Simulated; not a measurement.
# Is the response still linear at 0.3 V/Å? 1T-MgBr2 3 layers, AA

The dipole of a slab grows in proportion to a weak field along its normal. Does the weak-field slope carry to a strong field?

**Method.** Plane waves with PAW datasets (the program's set soft_2), PBE-D3(BJ); atoms held at their relaxed places, 18 Å of vacuum, dipole correction, cell area 12.64 Å², 12×12 k-points, smearing 0.02585 eV. Without field the slab has a gap of 4.62 eV.

```
  run  field (V/Å)  dipole (e·Å)
run 1        −0.10      −0.09115
run 2         0.00       0.00000
run 3         0.10       0.09115
run 4         0.30             ?
```

Q: Estimate the withheld value from the rows shown.

A least-squares line through the 3 rows shown has slope 0.911500 and intercept 0.000000; no row lies more than 0.00001 e·Å off it. A perfect conductor with that slope would be 180.95 × 0.91150 / 12.64 = 13.05 Å thick. At 0.30 it gives 0.911500 × 0.30 + 0.000000 = 0.27345 e·Å, beyond the rows fitted. Rounding and scatter of the rows alone allow about ±0.00001 e·Å there.

The run itself gives 0.27352 e·Å: a miss of +0.00007 e·Å. That is under 1 % of the induced dipole, so the response is still linear.

**Limits.** Ions are held, so this is the electronic response. Of the series that stay linear within 1 %, this collection keeps about one in seven, and it keeps all that bend.

Wall times in the study that this comes from, which may hold more runs than are used here (PBE-D3(BJ), MgBr2, 9 atoms, k-mesh 12×12×1, cutoff 420 eV), all on 4 threads of Intel Xeon at 2.50GHz (Skylake/Cascade Lake), shared host:

| run | runs | wall time |
| --- | --- | --- |
| cell relaxation | 1 | 4 min |
| SCF, bands and DOS | 1 | 41 s |
| SCF and bands | 4 | 44 to 46 s each |

[Logs are printed without paths, hosts, clocks, repeated set-up lines and the standing remarks that a program may print on its own settings, such as how far it seeks lower states.]
